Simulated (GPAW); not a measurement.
# Magnetic state of 1 ML Co on Nb(110), 3 substrate layers from several starts

A self-consistent run ends on one state, which hangs on the start. Several orders of 1 ML Co on Nb(110), 3 substrate layers are started in GPAW and their energies compared.

Main program and level: GPAW 26.7.0; PBE; plane waves with GPAW's PAW setups, scalar-relativistic.

### Step 1. The starting structure

The cell holds 4 atoms: 3 Nb and 1 Co. Cell: a = 2.882 Å, b = 2.882 Å, c = 20.821 Å, α = 90.0°, β = 90.0°, γ = 109.5°. pseudomorphic film on the substrate's lattice, hard-sphere layer spacings, unrelaxed, 14 A of vacuum. Vacuum lies along c.

### Step 2. Order 1, typed as ferro +

The parallel start comes first: it fits the smallest cell, keeps the most symmetry and shows whether parallel moments form.

The input, order1.py:

```python
import json
import numpy as np
from ase import Atoms
from ase.parallel import paropen, parprint
from gpaw import GPAW

atoms = Atoms(['Nb', 'Nb', 'Nb', 'Co'],
    cell=[[1.66395, -2.353181, 0.0],
         [1.66395, 2.353181, 0.0],
         [0.0, 0.0, 20.821279]],
    scaled_positions=[[0.0, 0.0, 0.336195],
         [0.5, 0.5, 0.449213],
         [0.0, 0.0, 0.562231],
         [0.5, 0.5, 0.663805]],
    pbc=True,
    magmoms=[0.0, 0.0, 0.0, 2.0])
atoms.calc = GPAW(mode={'name': 'pw', 'ecut': 500},
    xc='PBE',
    kpts={'size': (12, 12, 1), 'gamma': True},
    occupations={'name': 'fermi-dirac', 'width': 0.05},
    convergence={'density': 1e-05, 'energy': 1e-05},
    maxiter=250,
    symmetry={'tolerance': 1e-4},
    txt='order1.txt')
e = atoms.get_potential_energy(force_consistent=True)
res = {'free_energy': e, 'energy_sigma0': atoms.get_potential_energy(), 'fermi_energy': atoms.calc.get_fermi_level()}
res['moments'] = atoms.get_magnetic_moments().tolist()
res['total'] = atoms.get_magnetic_moment()
parprint('site moments (muB):', np.round(res['moments'], 3))
parprint(f"total moment: {res['total']:.3f} muB")
parprint(f'free energy: {e:.6f} eV')
atoms.calc.write('order1.gpw')
with paropen('results.json', 'w') as f:
    json.dump(res, f)
```

Run with:

```
> OMP_NUM_THREADS=1 mpirun -n 4 gpaw python order1.py > order1.log
```

Numbers of over 12 decimals in the logs are rounded to 6 here.

The log of the run:

```text
site moments (muB): [ 0.     0.004 -0.033  1.7  ]
total moment: 1.596 muB
free energy: -36.813127 eV

--- order1.txt ---
Input parameters:
  mode=PW(ecut=500),
  convergence={'density': 1e-05, 'energy': 1e-05},
  kpts=MonkhorstPack(size=(12, 12, 1), gamma=True),
  maxiter=250,
  occupations=Occupations(name='fermi-dirac', width=0.05),
  symmetry=Symmetry(tolerance=0.0001),
  xc=XC(name='PBE')

Diagonalizing LCAO Hamiltonian
Converting LCAO to pw mode

           Co

       Nb

           Nb

       Nb

Atoms  # Å, Bohr magnetons
|   | symbol |        x |        y |         z |    initial magnetic moments |
|---|--------|----------|----------|-----------|-----------------------------|
| 0 |     Nb | 0.000000 | 0.000000 |  7.000010 | ( 0.0000,  0.0000,  0.0000) |
| 1 |     Nb | 1.663950 | 0.000000 |  9.353189 | ( 0.0000,  0.0000,  0.0000) |
| 2 |     Nb | 0.000000 | 0.000000 | 11.706369 | ( 0.0000,  0.0000,  0.0000) |
| 3 |     Co | 1.663950 | 0.000000 | 13.821269 | ( 0.0000,  0.0000,  2.0000) |

Unit cell  # Å
| periodic |        x |         y |         z |   lengths |     angles |
|----------|----------|-----------|-----------|-----------|------------|
|      yes | 1.663950 | -2.353181 |  0.000000 |  2.882046 |  90.000000 |
|      yes | 1.663950 |  2.353181 |  0.000000 |  2.882046 |  90.000000 |
|      yes | 0.000000 |  0.000000 | 20.821279 | 20.821279 | 109.471229 |

Number of symmetries: 4

BZ-sampling:
  Number of BZ points: 144
  Number of IBZ points: 43

  Monkhorst-Pack size: [12, 12, 1]
  Monkhorst-Pack shift: [0.041667, 0.041667, 0.0]

K-points  # in reciprocal-cell coordinates
|     |                                coordinates |     weight |
|-----|--------------------------------------------|------------|
|   0 | ( -0.00000000,  -0.00000000,   0.00000000) | 0.00694444 |
|   1 | (  0.08333333,  -0.08333333,   0.00000000) | 0.01388889 |
|   2 | (  0.08333333,  -0.00000000,   0.00000000) | 0.02777778 |
|   3 | (  0.08333333,   0.08333333,   0.00000000) | 0.01388889 |
|   4 | (  0.16666667,  -0.16666667,   0.00000000) | 0.01388889 |
|   5 | (  0.16666667,  -0.08333333,   0.00000000) | 0.02777778 |
|   6 | (  0.16666667,  -0.00000000,   0.00000000) | 0.02777778 |
|   7 | (  0.16666667,   0.08333333,   0.00000000) | 0.02777778 |
|   8 | (  0.16666667,   0.16666667,   0.00000000) | 0.01388889 |
|   9 | (  0.25000000,  -0.25000000,   0.00000000) | 0.01388889 |
| ... |                                            |            |
|  42 | (  0.50000000,   0.50000000,   0.00000000) | 0.00694444 |

Plane wave coefficients: 4165
Cutoff: 500.0 eV

Spin-components: 2 (collinear spins)
Bands:           34
Projectors:      24
Spin-degeneracy: 1
Datatype:        complex128

Parallelization:
  kpt:    4
  domain: 1
  band:   1

Density:
  Valence electrons: 48.0
  Components: 2
  Grid points: [ 15  15 108]
  Charge: 0.0  # |e|

Potential:
  Grid points: [ 15  15 108]

species:
  Nb:
    name:    Niobium
    Z:       41.0
    valence: 13
    core:    28
    charge:  0.0  # [|e|]
    compensation charges:
      type: gauss
      rc: 0.40  # [Å]
      lmax: 2
    cutoffs:
      filter: 2.35  # [Å]
      core: 1.51  # [Å]
    projectors
    | kind |    occ | energy [eV] | rcut [Å] |
    |------|--------|-------------|----------|
    |   4s |  2.000 |     -58.361 |    1.323 |
    |   5s |  1.000 |      -3.980 |    1.323 |
    |   4p |  6.000 |     -34.526 |    1.323 |
    |   5p |  0.000 |      -1.111 |    1.323 |
    |   4d |  4.000 |      -3.041 |    1.244 |
    |    d |        |      24.171 |    1.244 |

    Using partial waves for Nb as LCAO basis

  Co:
    name:    Cobalt
    Z:       27.0
    valence: 9
    core:    18
    charge:  0.0  # [|e|]
    compensation charges:
      type: gauss
      rc: 0.32  # [Å]
      lmax: 2
    cutoffs:
      filter: 1.87  # [Å]
      core: 2.55  # [Å]
    projectors
    | kind |    occ | energy [eV] | rcut [Å] |
    |------|--------|-------------|----------|
    |   4s |  2.000 |      -5.469 |    1.005 |
    |   4p |  0.000 |      -1.277 |    1.058 |
    |   3d |  7.000 |      -8.205 |    1.005 |
    |    s |        |      21.742 |    1.005 |
    |    p |        |      25.934 |    1.058 |
    |    d |        |      19.007 |    1.005 |

    Using partial waves for Co as LCAO basis

Reference energy: -349621.153273  # eV

eigensolver:
  PPCG
  Converge bands: occupied
  niter=2

density mixing:
  MSR1-Mixer
  Pratt-step length: 0.05
  Maximum mixing coefficient: 0.75
  Old densities: 10
  SVD Regularization: 0.005
  Good broyden scale: 1.0
  Trust region scale: 1.0
  Backstep threshold: 4.0
  History deletion threshold: 6.0
  Fourier metric: weight=20.0, sigma=0.015

occupation numbers:
  Fermi-Dirac:
    width: 0.0500  # eV

poisson solver:
  ecut: 4000.0  # eV

xc functional:
  name: PBE with 2 nearest neighbor stencil

convergence criteria:
- Maximum integral of absolute [dens]ity change: 1e-05 electrons / valence electron
- Maximum [total energy] change in last 3 cyles: 1e-05 eV / valence electron
- Maximum integral of absolute [eigenst]ate change: 4e-08 eV^2 / valence electron
maximum number of iterations: 250

SCF iterations
|iter     |      energy | eigst |  dens |  magmom |
|---------|-------------|-------|-------|---------|
|iter:   1|       0s |  -40.710236 | +0.14 |       |  +2.0053|
|iter:   2|       3s |  -47.691523 | -0.72 | -0.76 |  +1.9238|
|iter:   3|       6s |  -39.238274 | -0.88 | -0.63 |  +1.9559|
|iter:   4|       9s |  -38.214712 | -1.32 | -0.85 |  +1.8701|
|iter:   5|      12s |  -37.762768 | -1.80 | -1.04 |  +1.8313|
|iter:   6|      14s |  -37.370874 | -1.56 | -1.13 |  +1.7648|
|iter:   7|      18s |  -36.910611 | -1.45 | -1.17 |  +1.7002|
|iter:   8|      21s |  -36.815966 | -1.94 | -1.37 |  +1.6635|
|iter:   9|      25s |  -36.826723 | -2.05 | -1.52 |  +1.6332|
|iter:  10|      29s |  -36.772408 | -2.56 | -1.62 |  +1.6335|
|iter:  11|      32s |  -36.775950 | -3.06 | -1.79 |  +1.6091|
|iter:  12|      36s |  -36.783855 | -3.12 | -1.89 |  +1.5726|
|iter:  13|      39s |  -36.789556 | -3.54 | -2.18 |  +1.5596|
|iter:  14|      43s |  -36.790840 | -4.13 | -2.29 |  +1.5628|
|iter:  15|      47s |  -36.794210 | -4.18 | -2.68 |  +1.5741|
|iter:  16|      51s |  -36.793943 | -4.11 | -2.42 |  +1.5918|
|iter:  17|      54s |  -36.793995c| -4.65 | -3.06 |  +1.5952|
|iter:  18|      58s |  -36.793906c| -5.23 | -3.29 |  +1.5965|
|iter:  19|      61s |  -36.793899c| -6.55 | -3.61 |  +1.5966|
|iter:  20|      64s |  -36.793926c| -6.40 | -4.01 |  +1.5964|
|iter:  21|      67s |  -36.793899c| -6.55 | -3.77 |  +1.5965|
|iter:  22|      70s |  -36.793906c| -7.48c| -4.18 |  +1.5963|
|iter:  23|      72s |  -36.793896c| -7.18 | -4.57 |  +1.5962|
|iter:  24|      75s |  -36.793911c| -7.32 | -4.22 |  +1.5961|
|iter:  25|      77s |  -36.793907c| -7.76c| -4.76 |  +1.5961|
|iter:  26|      79s |  -36.793910c| -7.58c| -5.10c|  +1.5961|

Converged in 26 steps
Energy contributions relative to reference atoms: (reference = -349621.153273)

Energy contributions:
  Kinetic:         -12.095177
  Coulomb:          -3.296007
  Zero:             -0.044160
  External:          0.000000
  Xc:              -21.339349
  Entropy:          -0.038434
  Spinorbit:         0.000000
  ----------------------------
  Free energy:     -36.813127
  Extrapolated:    -36.793910

dipole moment: (-24.360267, -0.000000, 0.040716)  # |e|*Ang

Total magnetic moment: (0.000000, 0.000000, 1.596101)

Local magnetic moments
|        x |        y |         z |
|----------|----------|-----------|
| 0.000000 | 0.000000 |  0.000194 |  # Nb   0
| 0.000000 | 0.000000 |  0.004330 |  # Nb   1
| 0.000000 | 0.000000 | -0.033161 |  # Nb   2
| 0.000000 | 0.000000 |  1.700239 |  # Co   3

Fermi level: 2.135
Eigenvalues  # (at kpt = [-0.000, -0.000, 0.000])
| band index |      eig [eV] | occ [0-1] |      eig [eV] | occ [0-1] |
|------------|---------------|-----------|---------------|-----------|
|          0 |       -52.591 |     1.000 |       -52.609 |     1.000 |
|        ... |               |           |               |           |
|         17 |         0.201 |     1.000 |         0.913 |     1.000 |
|         18 |         0.249 |     1.000 |         1.446 |     1.000 |
|         19 |         0.385 |     1.000 |         1.473 |     1.000 |
|         20 |         0.410 |     1.000 |         1.560 |     1.000 |
|         21 |         0.654 |     1.000 |         1.690 |     1.000 |
|         22 |         1.198 |     1.000 |         2.032 |     0.887 |
|         23 |         1.713 |     1.000 |         2.080 |     0.750 |
|         24 |         2.008 |     0.927 |         2.363 |     0.010 |
|         25 |         2.306 |     0.032 |         2.533 |     0.000 |
|         26 |         2.721 |     0.000 |         2.834 |     0.000 |
|         27 |         3.055 |     0.000 |         3.105 |     0.000 |
|         28 |         3.541 |     0.000 |         3.524 |     0.000 |
|         29 |         4.604 |     0.000 |         4.622 |     0.000 |
|         30 |         4.737 |     0.000 |         4.741 |     0.000 |
|         31 |         4.803 |     0.000 |         4.830 |     0.000 |
|        ... |               |           |               |           |
|         33 |         5.202 |     0.000 |         5.176 |     0.000 |

No gap
No difference between direct/indirect transitions
```

The job ended after 87 s (4 MPI ranks of Intel Xeon 6975P-C (Granite Rapids), shared host; peak memory 1.1 GiB).

Spin moment in the augmentation sphere by atom:

```
atom  spin moment in the augmentation sphere (μB)
 Nb1                                         0.00
 Nb2                                         0.00
 Nb3                                        -0.03
 Co4                                         1.70
```

Numbers from this step:

```yaml
magnetization: 1.596 μB
final_state: ferromagnetic
```

After 26 cycles the largest moment stands at 1.70 μB.

### Step 3. Run 2 (antiferro q=(0,1/2,0) +-)

An opposed order shows whether the pairs that it reverses prefer unlike signs.

This order needs a doubled cell of 8 atoms. Its mesh is chosen so that both cells sample the same points.

The input, order2.py:

```python
import json
import numpy as np
from ase import Atoms
from ase.parallel import paropen, parprint
from gpaw import GPAW

atoms = Atoms(['Nb', 'Nb', 'Nb', 'Nb', 'Nb', 'Nb', 'Co', 'Co'],
    cell=[[1.66395, -2.353181, 0.0],
         [3.3279, 4.706362, 0.0],
         [0.0, 0.0, 20.821279]],
    scaled_positions=[[0.0, 0.0, 0.336195],
         [0.0, 0.5, 0.336195],
         [0.5, 0.25, 0.449213],
         [0.5, 0.75, 0.449213],
         [0.0, 0.0, 0.562231],
         [0.0, 0.5, 0.562231],
         [0.5, 0.25, 0.663805],
         [0.5, 0.75, 0.663805]],
    pbc=True,
    magmoms=[0.0, 0.0, 0.0, 0.0, 0.0, 0.0, 2.0, -2.0])
atoms.calc = GPAW(mode={'name': 'pw', 'ecut': 500},
    xc='PBE',
    kpts={'size': (12, 6, 1), 'gamma': True},
    occupations={'name': 'fermi-dirac', 'width': 0.05},
    convergence={'density': 1e-05, 'energy': 1e-05},
    maxiter=250,
    symmetry={'tolerance': 1e-4},
    txt='order2.txt')
e = atoms.get_potential_energy(force_consistent=True)
res = {'free_energy': e, 'energy_sigma0': atoms.get_potential_energy(), 'fermi_energy': atoms.calc.get_fermi_level()}
res['moments'] = atoms.get_magnetic_moments().tolist()
res['total'] = atoms.get_magnetic_moment()
parprint('site moments (muB):', np.round(res['moments'], 3))
parprint(f"total moment: {res['total']:.3f} muB")
parprint(f'free energy: {e:.6f} eV')
atoms.calc.write('order2.gpw')
with paropen('results.json', 'w') as f:
    json.dump(res, f)
```

Run with:

```
> OMP_NUM_THREADS=1 mpirun -n 4 gpaw python order2.py > order2.log
```

The log of the run:

```text
site moments (muB): [-0.    -0.     0.003 -0.003 -0.    -0.     1.62  -1.62 ]
total moment: 0.000 muB
free energy: -73.461778 eV

--- order2.txt ---
Input parameters:
  mode=PW(ecut=500),
  convergence={'density': 1e-05, 'energy': 1e-05},
  kpts=MonkhorstPack(size=(12, 6, 1), gamma=True),
  maxiter=250,
  occupations=Occupations(name='fermi-dirac', width=0.05),
  symmetry=Symmetry(tolerance=0.0001),
  xc=XC(name='PBE')

Diagonalizing LCAO Hamiltonian
Converting LCAO to pw mode

                 Co
           Co
             Nb

       Nb
                 Nb

           Nb
             Nb
       Nb

Atoms  # Å, Bohr magnetons
|   | symbol |        x |        y |         z |    initial magnetic moments |
|---|--------|----------|----------|-----------|-----------------------------|
| 0 |     Nb | 0.000000 | 0.000000 |  7.000010 | ( 0.0000,  0.0000,  0.0000) |
| 1 |     Nb | 1.663950 | 2.353181 |  7.000010 | ( 0.0000,  0.0000,  0.0000) |
| 2 |     Nb | 1.663950 | 0.000000 |  9.353189 | ( 0.0000,  0.0000,  0.0000) |
| 3 |     Nb | 3.327900 | 2.353181 |  9.353189 | ( 0.0000,  0.0000,  0.0000) |
| 4 |     Nb | 0.000000 | 0.000000 | 11.706369 | ( 0.0000,  0.0000,  0.0000) |
| 5 |     Nb | 1.663950 | 2.353181 | 11.706369 | ( 0.0000,  0.0000,  0.0000) |
| 6 |     Co | 1.663950 | 0.000000 | 13.821269 | ( 0.0000,  0.0000,  2.0000) |
| 7 |     Co | 3.327900 | 2.353181 | 13.821269 | ( 0.0000,  0.0000, -2.0000) |

Unit cell  # Å
| periodic |        x |         y |         z |   lengths |     angles |
|----------|----------|-----------|-----------|-----------|------------|
|      yes | 1.663950 | -2.353181 |  0.000000 |  2.882046 |  90.000000 |
|      yes | 3.327900 |  4.706362 |  0.000000 |  5.764092 |  90.000000 |
|      yes | 0.000000 |  0.000000 | 20.821279 | 20.821279 | 109.471229 |

Number of symmetries: 1

BZ-sampling:
  Number of BZ points: 72
  Number of IBZ points: 38

  Monkhorst-Pack size: [12, 6, 1]
  Monkhorst-Pack shift: [0.041667, 0.083333, 0.0]

Plane wave coefficients: 8311
Cutoff: 500.0 eV

Spin-components: 2 (collinear spins)
Bands:           62
Projectors:      48
Spin-degeneracy: 1
Datatype:        complex128

Parallelization:
  kpt:    4
  domain: 1
  band:   1

Density:
  Valence electrons: 96.0
  Components: 2
  Grid points: [ 15  30 108]
  Charge: 0.0  # |e|

Potential:
  Grid points: [ 15  30 108]

[... setups left out ...]
Reference energy: -699242.306546  # eV

eigensolver:
  PPCG
  Converge bands: occupied
  niter=2

density mixing:
  MSR1-Mixer
  Pratt-step length: 0.05
  Maximum mixing coefficient: 0.75
  Old densities: 10
  SVD Regularization: 0.005
  Good broyden scale: 1.0
  Trust region scale: 1.0
  Backstep threshold: 4.0
  History deletion threshold: 6.0
  Fourier metric: weight=20.0, sigma=0.015

occupation numbers:
  Fermi-Dirac:
    width: 0.0500  # eV

poisson solver:
  ecut: 4000.0  # eV

xc functional:
  name: PBE with 2 nearest neighbor stencil

convergence criteria:
- Maximum integral of absolute [dens]ity change: 1e-05 electrons / valence electron
- Maximum [total energy] change in last 3 cyles: 1e-05 eV / valence electron
- Maximum integral of absolute [eigenst]ate change: 4e-08 eV^2 / valence electron
maximum number of iterations: 250

SCF iterations
|iter     |      energy | eigst |  dens |  magmom |
|---------|-------------|-------|-------|---------|
|iter:   1|       0s |  -81.426763 | +0.18 |       |  +0.0000|
|iter:   2|      15s |  -95.520948 | -0.39 | -0.77 |  -0.0000|
|iter:   3|      30s |  -78.328571 | -0.60 | -0.63 |  -0.0000|
|iter:   4|      45s |  -76.369626 | -1.07 | -0.86 |  -0.0000|
|iter:   5|      60s |  -75.440985 | -1.58 | -1.02 |  -0.0000|
|iter:   6|      75s |  -74.761556 | -1.41 | -1.13 |  -0.0000|
|iter:   7|      89s |  -73.637965 | -1.29 | -1.13 |  -0.0000|
|iter:   8|     104s |  -73.474262 | -1.81 | -1.41 |  +0.0000|
|iter:   9|     118s |  -73.578215 | -1.79 | -1.53 |  -0.0000|
|iter:  10|     133s |  -73.403634 | -2.01 | -1.52 |  +0.0000|
[... 12 iterations left out ...]
|iter:  23|     322s |  -73.418295c| -5.86 | -3.97 |  -0.0000|
|iter:  24|     336s |  -73.418297c| -5.96 | -3.59 |  -0.0000|
|iter:  25|     351s |  -73.418295c| -6.92 | -4.26 |  +0.0000|
|iter:  26|     365s |  -73.418297c| -7.31 | -4.56 |  +0.0000|
|iter:  27|     380s |  -73.418298c| -7.23 | -4.81 |  -0.0000|
|iter:  28|     395s |  -73.418299c| -7.37 | -4.36 |  +0.0000|
|iter:  29|     409s |  -73.418296c| -7.32 | -4.74 |  +0.0000|
|iter:  30|     424s |  -73.418296c| -7.42c| -3.99 |  -0.0000|
|iter:  31|     438s |  -73.418295c| -7.88c| -4.44 |  +0.0000|
|iter:  32|     445s |  -73.418298c| -8.53c| -5.03c|  +0.0000|

Converged in 32 steps
Energy contributions relative to reference atoms: (reference = -699242.306546)

Energy contributions:
  Kinetic:         -22.997551
  Coulomb:          -7.616437
  Zero:             -0.092282
  External:          0.000000
  Xc:              -42.668548
  Entropy:          -0.086960
  Spinorbit:         0.000000
  ----------------------------
  Free energy:     -73.461778
  Extrapolated:    -73.418298

dipole moment: (-48.720998, -0.000004, 0.084491)  # |e|*Ang

Total magnetic moment: (0.000000, 0.000000, 0.000004)

Local magnetic moments
|        x |        y |         z |
|----------|----------|-----------|
| 0.000000 | 0.000000 | -0.000000 |  # Nb   0
| 0.000000 | 0.000000 | -0.000000 |  # Nb   1
| 0.000000 | 0.000000 |  0.002711 |  # Nb   2
| 0.000000 | 0.000000 | -0.002711 |  # Nb   3
| 0.000000 | 0.000000 | -0.000000 |  # Nb   4
| 0.000000 | 0.000000 | -0.000000 |  # Nb   5
| 0.000000 | 0.000000 |  1.619697 |  # Co   6
| 0.000000 | 0.000000 | -1.619694 |  # Co   7

Fermi level: 2.111
Eigenvalues  # (at kpt = [-0.000, 0.000, 0.000])
| band index |      eig [eV] | occ [0-1] |      eig [eV] | occ [0-1] |
|------------|---------------|-----------|---------------|-----------|
|          0 |       -52.582 |     1.000 |       -52.582 |     1.000 |
|        ... |               |           |               |           |
|         39 |         0.715 |     1.000 |         0.715 |     1.000 |
|         40 |         1.073 |     1.000 |         1.073 |     1.000 |
|         41 |         1.268 |     1.000 |         1.268 |     1.000 |
|         42 |         1.332 |     1.000 |         1.332 |     1.000 |
|         43 |         1.673 |     1.000 |         1.673 |     1.000 |
|         44 |         1.769 |     0.999 |         1.769 |     0.999 |
|         45 |         1.905 |     0.984 |         1.905 |     0.984 |
|         46 |         2.030 |     0.836 |         2.030 |     0.836 |
|         47 |         2.187 |     0.180 |         2.187 |     0.180 |
|         48 |         2.366 |     0.006 |         2.366 |     0.006 |
|         49 |         2.541 |     0.000 |         2.541 |     0.000 |
|         50 |         2.780 |     0.000 |         2.780 |     0.000 |
|         51 |         2.930 |     0.000 |         2.930 |     0.000 |
|         52 |         3.033 |     0.000 |         3.033 |     0.000 |
|         53 |         3.085 |     0.000 |         3.085 |     0.000 |
|         54 |         3.543 |     0.000 |         3.543 |     0.000 |
|        ... |               |           |               |           |
|         61 |         5.193 |     0.000 |         5.193 |     0.000 |

No gap
No difference between direct/indirect transitions
```

It took 7.9 min on 4 MPI ranks; peak memory 1.9 GiB.

Spin moment in the augmentation sphere by atom:

```
atom  spin moment in the augmentation sphere (μB)
 Nb1                                         0.00
 Nb2                                         0.00
 Nb3                                         0.00
 Nb4                                         0.00
 Nb5                                         0.00
 Nb6                                         0.00
 Co7                                         1.62
 Co8                                        -1.62
```

Numbers from this step:

| Property | Result |
| --- | --- |
| magnetization | 0 μB |
| final state | antiferromagnetic |

It lies 82.2 meV a seeded atom over the first start, and its largest moment is 1.62 μB against 1.70 μB.

(Continued in part 2 of 2.)

[Logs and program files are shortened in this print: banners, set-up blocks, solver, clock and traceback lines can be left out without a mark of their own.]

[Logs are printed without paths, hosts, clocks, repeated set-up lines and the standing remarks that a program may print on its own settings, such as how far it seeks lower states.]

[Hosts, paths, dates, database ids (printed as entryN), source tags and the programs' standing remarks are cut or masked in the printed files.]

[Where a cell is said to come from a database of computed structures, the database is the Materials Project.]
